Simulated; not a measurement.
# Scatterers in a linear Se chain

Aim: how strongly do single defects scatter electrons in this chain?

Calculated with an electronic-structure code; DFT PBEsol, plane waves, PAW; relaxation of a chain's period, in the first sound run; inputs show where later runs differ.

## (1) The starting structure

The cell holds 1 atom: 1 Se. Its edges and angles: a = 7.500 Å, b = 7.500 Å, c = 2.232 Å, α = 90.0°, β = 90.0°, γ = 90.0°. Vacuum lies along a and b. The structure's axis is c.

As a file:

```cif
data_structure
_symmetry_space_group_name_H-M 'P 1'
_symmetry_Int_Tables_number 1
_cell_length_a 7.5000
_cell_length_b 7.5000
_cell_length_c 2.2320
_cell_angle_alpha 90.000
_cell_angle_beta 90.000
_cell_angle_gamma 90.000
_cell_volume 125.55
loop_
_atom_site_label
_atom_site_type_symbol
_atom_site_fract_x
_atom_site_fract_y
_atom_site_fract_z
_atom_site_occupancy
Se1 Se 0.50000 0.50000 0.00000 1
```

## (2) Relaxation of atoms and period

Band widths follow the bond lengths, so the chain is relaxed first. The atoms and the third cell vector are free; the box across stays fixed as vacuum. Moments are seeded so that a magnetic state can form if it lies lower. A Fermi-Dirac smearing is set since the result may be a metal. The pressure printed is a third of the stress's trace over the whole box, vacuum included; only the stress along the axis is relaxed.

Contents of input.yaml:

```yaml
crystal:
  lattice:
    - [7.5, 0.0, 0.0]
    - [0.0, 7.5, 0.0]
    - [0.0, 0.0, 2.232]
  atoms:
    - { symbol: Se, position: [0.5, 0.5, 0.0], spin: 0.3 }
magnetization:
  spin_polarized: true
kpoints:
  mp_grid: { grid: [1, 1, 36] }
scf:
  occupations: { method: fermi_dirac, width: 0.05 }
hamiltonian:
  xc: pbesol
relax:
  cell: { fix: [a, b, alpha, beta, gamma] }
  max_steps: 60
```

The run is started by

```sh
$ dft run input.yaml --threads 4 --pin off --max-ram 8192MiB --backend cpu --events-out ev --progress --plain --runs-dir out
```

Numbers of over 12 decimals in the logs are rounded to 6 here.

What it wrote:

```text
Engine: dft, aarch64-unknown-linux-gnu
Pseudopotentials: kind: paw
Pseudopotential: Se, paw, valence charge 16, recommended cutoff 420 eV (normal), Se.paw
Functional definition: PBEsol
  exchange = pbesol_x
  correlation = pbesol_c
Crystal: 1 atoms, lattice volume = 125.550 Å³
Basis set: ecut = 420 eV, 2463 PW (Γ), exchange–correlation on 108×108×30 points (8 copies of the dense FFT grid, shifted against one another)
Bands: 13, of which v1, the nominal top of the filled ones, is band 8 counted from 1 (7 counted from 0)
Symmetry: 16 space group operations
Space group: P4/mmm (ITA 123), of the structure as read, at distance tolerance 5.0e-5 Å
Magnetic group: BNS 123.339 (UNI 999), of the structure as read, at distance tolerance 5.0e-5 Å
k-points: 19 of 36
Non-local potential: Se, projectors of the file, l = 0: 2, l = 1: 2, l = 2: 3, l = 3: 1
PAW form: soft (Blöchl's): semilocal exchange-correlation on the pseudo side does not see the compensation charge
PAW frozen core: Se, regenerated for the run's functional, and the local potential with it (the file was generated under x = pbe(κ = 0.804, μ = 0.219515), c = pbe(β = 0.066725))
PAW one-centre angular grid: Se, 590 points (default); XC on 64 Gauss nodes
Initial density: superposition of atomic densities (neutral atoms: chi_scale 0, normalization atom)
Starting moments: Σ|m| = 0.3 μB on 1 of 1 site
Initial wavefunctions: pseudopotential atomic-orbital guess
Functional: x = pbesol(κ = 0.804, μ = 0.123457), c = pbesol(β = 0.046)
iter 1 solved again at ethr=1.52e-4 eV; its pass at ethr=3.10e-3 eV (dr2=2.44e-2 eV) is discarded
SCF iter   1: F=—  HF=-5423.392376 eV  |F-HF|=—  |Δ(HF+E_count)|=         —  Δρ=1.11e-2 (↑1.11e-2 ↓1.04e-2)  dr2=2.46e-2  dr2_m=1.29e-1  M=0.039 μB ∫|m|=0.040 μB  β_m=0.30  ethr=1.52e-4  ⟨swp⟩=1.1  Hψ=3845  notcnv=0
preconditioner: auto → Resta (q_TF=auto, 1.935 Å⁻¹)  ε∞=1.4  [insulator: Δε(μ)=0.315 eV  Ē_g=11.502 eV  σ=0.050 eV  W_gap=0.57  n_scr=20 (ndim 8)  ℏωp=7.5 eV  f_vac=0.711  D(μ)=0.71/eV (n_scr^D=4)  ε∞_Penn≈1.4  vacuum switching on, ρ_ref=9.6e-3 e/Å³]
spin=Collinear: Resta preconditioning applied to the charge; magnetization (m = ρ↑ − ρ↓) channel mixes plain (no charge-response kernel on spin).
SCF iter   2: F=—  HF=-5423.396087 eV  |F-HF|=—  |Δ(HF+E_count)|=   3.71e-3  Δρ=7.78e-3 (↑7.78e-3 ↓7.29e-3)  dr2=1.05e-2  dr2_m=6.34e-2  M=0.033 μB ∫|m|=0.034 μB  β_m=0.30  ethr=1.52e-4  ⟨swp⟩=2.0  Hψ=670  notcnv=0
SCF iter   3: F=—  HF=-5423.398580 eV  |F-HF|=—  |Δ(HF+E_count)|=   2.49e-3  Δρ=5.28e-3 (↑5.28e-3 ↓5.16e-3)  dr2=3.47e-4  dr2_m=3.13e-2  M=0.028 μB ∫|m|=0.029 μB  β_m=0.30  ethr=6.57e-5  ⟨swp⟩=2.0  Hψ=799  notcnv=0
SCF iter   4: F=—  HF=-5423.400444 eV  |F-HF|=—  |Δ(HF+E_count)|=   1.86e-3  Δρ=3.68e-3 (↑3.64e-3 ↓3.68e-3)  dr2=2.55e-5  dr2_m=1.54e-2  M=0.023 μB ∫|m|=0.024 μB  β_m=0.30  ethr=2.17e-6  ⟨swp⟩=2.0  Hψ=882  notcnv=0
SCF iter   5: F=—  HF=-5423.401432 eV  |F-HF|=—  |Δ(HF+E_count)|=   9.88e-4  Δρ=2.60e-3 (↑2.56e-3 ↓2.60e-3)  dr2=4.14e-6  dr2_m=7.64e-3  M=0.020 μB ∫|m|=0.020 μB  β_m=0.30  ethr=1.59e-7  ⟨swp⟩=1.8  Hψ=673  notcnv=0
SCF iter   6: F=—  HF=-5423.401946 eV  |F-HF|=—  |Δ(HF+E_count)|=   5.14e-4  Δρ=1.81e-3 (↑1.81e-3 ↓1.81e-3)  dr2=1.47e-7  dr2_m=3.79e-3  M=0.016 μB ∫|m|=0.017 μB  β_m=0.30  ethr=2.59e-8  ⟨swp⟩=2.0  Hψ=808  notcnv=0
SCF iter   7: F=—  HF=-5423.402221 eV  |F-HF|=—  |Δ(HF+E_count)|=   2.75e-4  Δρ=1.28e-3 (↑1.28e-3 ↓1.28e-3)  dr2=3.61e-8  dr2_m=1.88e-3  M=0.014 μB ∫|m|=0.014 μB  β_m=0.30  ethr=9.16e-10  ⟨swp⟩=2.9  Hψ=1071  notcnv=0
Mixer restart at iter 7: flushing history
spin-set hold released at iteration 7 (site moments contracting): the magnetisation degrees of freedom join the quasi-Newton model from the next iteration; the mixer history was flushed
SCF iter   8: F=—  HF=-5423.402371 eV  |F-HF|=—  |Δ(HF+E_count)|=   1.50e-4  Δρ=9.03e-4 (↑9.03e-4 ↓9.03e-4)  dr2=1.94e-8  dr2_m=9.39e-4  M=0.011 μB ∫|m|=0.012 μB  β_m=0.65  ethr=2.26e-10  ⟨swp⟩=3.0  Hψ=934  notcnv=0
SCF iter   9: F=—  HF=-5423.402564 eV  |F-HF|=—  |Δ(HF+E_count)|=   1.93e-4  Δρ=6.98e-5 (↑6.98e-5 ↓6.94e-5)  dr2=2.40e-9  dr2_m=5.57e-6  M=0.004 μB ∫|m|=0.004 μB  β_m=0.82  ethr=1.21e-10  ⟨swp⟩=3.8  Hψ=1141  notcnv=0
SCF iter  10: F=—  HF=-5423.402578 eV  |F-HF|=—  |Δ(HF+E_count)|=   1.36e-5  Δρ=3.56e-5 (↑3.54e-5 ↓3.56e-5)  dr2=5.82e-10  dr2_m=1.45e-6  M=0.002 μB ∫|m|=0.002 μB  β_m=0.91  ethr=1.50e-11  ⟨swp⟩=4.7  Hψ=1537  notcnv=0
SCF iter  11: F=—  HF=-5423.402581 eV  |F-HF|=—  |Δ(HF+E_count)|=   3.10e-6  Δρ=3.52e-6 (↑3.52e-6 ↓3.11e-6)  dr2=3.71e-9  dr2_m=1.21e-8  M=0.000 μB ∫|m|=0.000 μB  β_m=0.90  ethr=3.64e-12  ⟨swp⟩=4.7  Hψ=1542  notcnv=0
SCF iter  12: F=—  HF=-5423.402581 eV  |F-HF|=—  |Δ(HF+E_count)|=   2.22e-8  Δρ=9.44e-7 (↑7.30e-7 ↓9.44e-7)  dr2=1.08e-9  dr2_m=6.39e-10  M=0.000 μB ∫|m|=0.000 μB  β_m=0.78  ethr=3.64e-12  ⟨swp⟩=3.7  Hψ=1315  notcnv=0
SCF iter  13: F=-5423.402581 eV  HF=-5423.402581 eV  |F-HF|=6.37e-12  |Δ(HF+E_count)|=   1.10e-9  Δρ=7.87e-8 (↑7.87e-8 ↓7.66e-8)  dr2=3.72e-12  dr2_m=6.35e-12  M=0.000 μB ∫|m|=0.000 μB  ethr=3.64e-12  ⟨swp⟩=3.0  Hψ=1218  notcnv=0
WARN: the starting moments were not kept: the SCF closed with an absolute magnetisation of 3.9e-6 μB, where they sum to 0.3 μB in size (1 site). That is at most 0.1 of that sum. Measured as dr2_m measures the in/out step, that magnetisation stands 3.1e-12 eV from none, at or under the dr2_threshold of 1.0e-7 eV: it is no larger than a step whose dr2_m would equal this threshold. The system may hold no moment; this SC [...]
SCF 1 converged in 13 iterations: F = -5423.402581 eV  dr2 = 3.72e-12
  greatest PAW one-centre occupation: 1.000 electrons in one spin orbital (limit 2), on the Se atom at site 0 (counted from 0), in its partial waves of l = 2
relax step   1: F+E_penalty+E_count = -5423.40258090 eV  Δ(F+E_penalty+E_count) = +0.000e0 eV  max|allowed force component| = 0.000e0 eV/Å  Δτ_max = 0.0000 Å  P = +2.018 GPa  Ω = 125.550 Å³  fix = [a, b, alpha, beta, gamma]  reactions: a +0.076, b +0.076 GPa  (13 SCF iters, dr2 threshold 1.00e-7 eV, accepted)
Crystal: 1 atoms, lattice volume = 131.029 Å³
Basis set: ecut = 420 eV, 2527 PW (Γ), exchange–correlation on 108×108×30 points (8 copies of the dense FFT grid, shifted against one another)
Initial density: handed on by an earlier stage of this run
Starting moments: Σ|m| = 0.3 μB on 1 of 1 site; this step starts from the density that it was given
Initial wavefunctions: those handed on with the density
iter 1 solved again at ethr=5.15e-5 eV; its pass at ethr=3.10e-3 eV (dr2=8.23e-3 eV) is discarded
[...]
SCF iter   6: F=-5423.513541 eV  HF=-5423.513541 eV  |F-HF|=7.91e-11  |Δ(HF+E_count)|=   1.21e-9  Δρ=2.50e-7 (↑2.50e-7 ↓2.19e-7)  dr2=4.16e-12  dr2_m=6.49e-11  M=-0.000 μB ∫|m|=0.000 μB  β_m=0.88  ethr=2.51e-12  ⟨swp⟩=1.2  Hψ=1264  notcnv=0
SCF iter   7: F=-5423.513541 eV  HF=-5423.513541 eV  |F-HF|=1.82e-12  |Δ(HF+E_count)|=  1.30e-10  Δρ=5.97e-8 (↑5.14e-8 ↓5.97e-8)  dr2=3.33e-13  dr2_m=3.60e-12  M=-0.000 μB ∫|m|=0.000 μB  ethr=1.00e-12  ⟨swp⟩=1.1  Hψ=1256  notcnv=0
the starting moments were not kept: the SCF closed with an absolute magnetisation of 3.6e-6 μB, where they sum to 0.3 μB in size (1 site). That is at most 0.1 of that sum. Measured as dr2_m measures the in/out step, that magnetisation stands 3.1e-12 eV from none, at or under the dr2_threshold of 1.0e-7 eV: it is no larger than a step whose dr2_m would equal this threshold.
SCF 3 converged in 7 iterations: F = -5423.513541 eV  dr2 = 3.33e-13
relax step   3: F+E_penalty+E_count = -5423.51354120 eV  Δ(F+E_penalty+E_count) = -2.563e-3 eV  max|allowed force component| = 0.000e0 eV/Å  Δτ_max = 0.0000 Å  P = +0.113 GPa  Ω = 131.884 Å³  energy of the carried Pulay correction = -1.462e-4 eV  fix = [a, b, alpha, beta, gamma]  reactions: a +0.079, b +0.079 GPa  (7 SCF iters, dr2 threshold 1.00e-7 eV, accepted)
[...]
relax step   4: F+E_penalty+E_count = -5423.51368082 eV  Δ(F+E_penalty+E_count) = -1.396e-4 eV  max|allowed force component| = 0.000e0 eV/Å  Δτ_max = 0.0000 Å  P = +0.056 GPa  Ω = 132.133 Å³  energy of the carried Pulay correction = -1.517e-4 eV  fix = [a, b, alpha, beta, gamma]  reactions: a +0.079, b +0.079 GPa  (6 SCF iters, dr2 threshold 8.04e-8 eV, accepted)
Basis set: ecut = 420 eV, 2583 PW (Γ), exchange–correlation on 108×108×32 points (8 copies of the dense FFT grid, shifted against one another)
Initial wavefunctions: pseudopotential atomic-orbital guess (no wavefunctions were taken with the density)
iter 1 solved again at ethr=1.27e-7 eV; its pass at ethr=3.10e-3 eV (dr2=2.03e-5 eV) is discarded
SCF iter   1: F=—  HF=-5423.504848 eV  |F-HF|=—  |Δ(HF+E_count)|=         —  Δρ=2.02e-4 (↑2.02e-4 ↓2.02e-4)  dr2=5.11e-6  dr2_m=2.51e-12  M=-0.000 μB ∫|m|=0.000 μB  β_m=0.30  ethr=1.27e-7  ⟨swp⟩=3.1  Hψ=4266  notcnv=0
preconditioner: auto → Resta (q_TF=auto, 1.919 Å⁻¹)  ε∞=1.4  [insulator: Δε(μ)=0.369 eV  Ē_g=12.596 eV  σ=0.050 eV  W_gap=0.75  n_scr=20 (ndim 8)  ℏωp=7.9 eV  f_vac=0.720  D(μ)=0.85/eV (n_scr^D=4)  ε∞_Penn≈1.4  vacuum switching on, ρ_ref=1.2e-2 e/Å³]
spin=Collinear: Resta preconditioning applied to the charge; magnetization (m = ρ↑ − ρ↓) channel mixes plain (no charge-response kernel on spin).
SCF iter   2: F=—  HF=-5423.508432 eV  |F-HF|=—  |Δ(HF+E_count)|=   3.58e-3  Δρ=1.42e-4 (↑1.42e-4 ↓1.42e-4)  dr2=2.32e-6  dr2_m=1.79e-12  M=-0.000 μB ∫|m|=0.000 μB  β_m=0.57  ethr=3.19e-8  ⟨swp⟩=2.0  Hψ=794  notcnv=0
SCF iter   3: F=—  HF=-5423.513536 eV  |F-HF|=—  |Δ(HF+E_count)|=   5.10e-3  Δρ=2.17e-5 (↑2.17e-5 ↓2.17e-5)  dr2=9.62e-8  dr2_m=3.55e-13  M=-0.000 μB ∫|m|=0.000 μB  β_m=0.60  ethr=1.45e-8  ⟨swp⟩=2.6  Hψ=842  notcnv=0
SCF iter   4: F=—  HF=-5423.513709 eV  |F-HF|=—  |Δ(HF+E_count)|=   1.73e-4  Δρ=1.88e-6 (↑1.87e-6 ↓1.88e-6)  dr2=1.03e-8  dr2_m=1.40e-13  M=-0.000 μB ∫|m|=0.000 μB  β_m=0.65  ethr=6.01e-10  ⟨swp⟩=3.1  Hψ=871  notcnv=0
SCF iter   5: F=—  HF=-5423.513710 eV  |F-HF|=—  |Δ(HF+E_count)|=   1.02e-6  Δρ=6.11e-7 (↑6.06e-7 ↓6.11e-7)  dr2=9.38e-10  dr2_m=5.99e-14  M=-0.000 μB ∫|m|=0.000 μB  β_m=0.69  ethr=6.46e-11  ⟨swp⟩=2.8  Hψ=776  notcnv=0
SCF iter   6: F=—  HF=-5423.513796 eV  |F-HF|=—  |Δ(HF+E_count)|=   8.55e-5  Δρ=5.13e-7 (↑5.08e-7 ↓5.13e-7)  dr2=2.04e-9  dr2_m=1.72e-14  M=-0.000 μB ∫|m|=0.000 μB  β_m=0.69  ethr=5.86e-12  ⟨swp⟩=4.4  Hψ=1142  notcnv=0
SCF iter   7: F=—  HF=-5423.513796 eV  |F-HF|=—  |Δ(HF+E_count)|=   2.40e-9  Δρ=4.11e-7 (↑4.07e-7 ↓4.11e-7)  dr2=1.29e-9  dr2_m=1.30e-14  M=-0.000 μB ∫|m|=0.000 μB  β_m=0.85  ethr=5.86e-12  ⟨swp⟩=1.0  Hψ=494  notcnv=0
SCF iter   8: F=—  HF=-5423.513796 eV  |F-HF|=—  |Δ(HF+E_count)|=   5.38e-9  Δρ=4.85e-8 (↑4.85e-8 ↓4.84e-8)  dr2=1.68e-11  dr2_m=2.12e-16  M=-0.000 μB ∫|m|=0.000 μB  β_m=0.92  ethr=5.86e-12  ⟨swp⟩=2.0  Hψ=614  notcnv=0
SCF iter   9: F=-5423.513796 eV  HF=-5423.513796 eV  |F-HF|=2.18e-11  |Δ(HF+E_count)|=  7.28e-12  Δρ=3.05e-8 (↑3.05e-8 ↓3.04e-8)  dr2=6.53e-12  dr2_m=3.75e-17  M=-0.000 μB ∫|m|=0.000 μB  ethr=1.00e-12  ⟨swp⟩=4.8  Hψ=1436  notcnv=0
the starting moments were not kept: the SCF closed with an absolute magnetisation of 1.2e-8 μB, where they sum to 0.3 μB in size (1 site). That is at most 0.1 of that sum. Measured as dr2_m measures the in/out step, that magnetisation stands 3.7e-17 eV from none, at or under the dr2_threshold of 1.0e-11 eV: it is no larger than a step whose dr2_m would equal this threshold.
SCF 5 converged in 9 iterations: F = -5423.513796 eV  dr2 = 6.53e-12
relax step   5: F+E_penalty+E_count = -5423.51379572 eV  Δ(F+E_penalty+E_count) = -1.149e-4 eV  max|allowed force component| = 0.000e0 eV/Å  Δτ_max = 0.0000 Å  P = +0.055 GPa  Ω = 132.133 Å³  fix = [a, b, alpha, beta, gamma]  reactions: a +0.079, b +0.079 GPa  stress off target by 6.80e-3 GPa on what of the cell is left free  SCF on the basis re-selected at this cell (its energy is not comparable with the rows above)  (9 SCF iters)
basis re-selected at this cell: Δ(F+E_penalty+E_count) = -1.149e-4 eV, ΔP = -0.001 GPa vs the last step (what re-selecting the basis moved, of the pressure what is left beyond the Pulay correction that the steps carried, after the strain that the cell walked since its last selection, with what the two solves' SCF thresholds leave and, on support functions, any second-order correction that the steps lacked; it is no measure of the basis error at this ecutwfc). The dense FFT grid was sized anew with the basis: this SCF ran on 54×54×16 points, the steps before it on 54×54×15, so part of this shift can come from that change (see relax.cell in the input reference). [rest of the remark cut]
SCF converged after 9 iterations
Magnetization: -0.0000 μB (8.0000 up, 8.0000 down)
Absolute magnetization: 0.0000 μB (∫|ρ↑−ρ↓|, with the PAW one-centre terms)
Spin contamination: 0.0000 ħ² per cell (⟨S²⟩ above its minimum at these occupations)
Per-site moments (μB) at R_I (Å): [(-6.230017849397517e-9, 0.968972)]
Free energy (F): -5423.513796 eV
Harris-Foulkes:  -5423.513796 eV  (|F-HF|=2.18e-11)
Internal energy: -5423.507234 eV  (E = F + TS)
E sigma→0 (E₀):  -5423.510515 eV
Entropy (-TS):   -0.006561 eV (-6.561 meV/atom)
Fermi energy:    -2.892823 eV
--- Per-component energies (eV) ---
  E_band       = -562.682346
  E_kinetic    = 116.815009
  E_local      = -4917.110723  (includes V_loc(G=0)·N_el)
  E_nonlocal   = -591.403815
  E_hartree    = 2354.355684
  E_xc         = -101.903685
  E_vxc        = -96.105942  (∫ρ·V_xc dr)
  E_paw        = -1868.523802  (= ΣΔE_a)
  E_vpaw       = 216.412527  (= ΣTr[D̂ρ^β])
  E_aug_tail   = -0.000608  (compensation charges beyond the density's cutoff)
  E_ewald      = -416.743744
  E_core_change = 1.008450  (= ΣΔE_core)
  E_smearing   = -0.006561  (= −TS)
  E_closure    = 0.000000  (closes the sum)
  Σ components = -5423.513796   (vs F -5423.513796, Δ=0.00e0)
--- Forces (eV/Å), atoms counted from 1 ---
  atom   1  Se     0.00000000     0.00000000     0.00000000
  max |Σ_I F_I| component: 0.00e0 eV/Å
--- Stress (GPa, compression-positive) ---
        0.078807       0.000000       0.000000
        0.000000       0.078807       0.000000
        0.000000       0.000000       0.006798
  P = ⅓ Tr σ = 0.0548 GPa (0.548 kbar)
--- Relaxed structure (4 steps of the walk, 4 accepted, 1 SCFs on fresh bases) ---
  F+E_penalty+E_count = -5423.51379572 eV   max|allowed force component| = 0.000e0 eV/Å   (the final SCF, on the basis selected at the relaxed cell)
  cell:  # Å, volume = 132.1326 Å³
    - [7.5, 0.0, 0.0]
    - [0.0, 7.5, 0.0]
    - [0.0, 0.0, 2.349024]
  atoms:
    - { symbol: Se, position: [0.5, 0.5, 0.0] }
```

Elapsed: 11 s, on 4 threads of Arm Neoverse V1, shared host; peak memory 0.4 GiB; 22 s of CPU time.

Step by step:

```tsv
step	energy less that of the first step (eV)	largest force component (eV/Å)	pressure (GPa)	volume (Å³)
1	0.0000	0.0000	2.02	125.55
2	-0.1084	0.0000	0.32	131.03
3	-0.1110	0.0000	0.11	131.88
4	-0.1111	0.0000	0.06	132.13
5*	-0.1112	0.0000	0.05	132.13
```

Relaxation steps marked * repeat the geometry before them on a plane-wave basis chosen anew for their cell, so energy and pressure can jump there.

```tsv
cell as run	before	after	change
c (Å)	2.232	2.349	+5.2 %
```

The relaxed structure:

```xyz
1
Lattice="7.5000 0.0000 0.0000 0.0000 7.5000 0.0000 0.0000 0.0000 2.3490" Properties=species:S:1:pos:R:3
Se    3.7500    3.7500    0.0000
```

This step gave:

```yaml
energy_at_zero_smearing: -5423.5105 eV
cell_length_along_the_wire: 2.349 Å
```

The cell's length comes to 2.349 Å with no moment.

(Part 1 of 6 ends here.)

[Logs are printed without paths, hosts, clocks, repeated set-up lines and the standing remarks that a program may print on its own settings, such as how far it seeks lower states.]

[Hosts, paths, dates, database ids (printed as entryN), source tags and the programs' standing remarks are cut or masked in the printed files.]
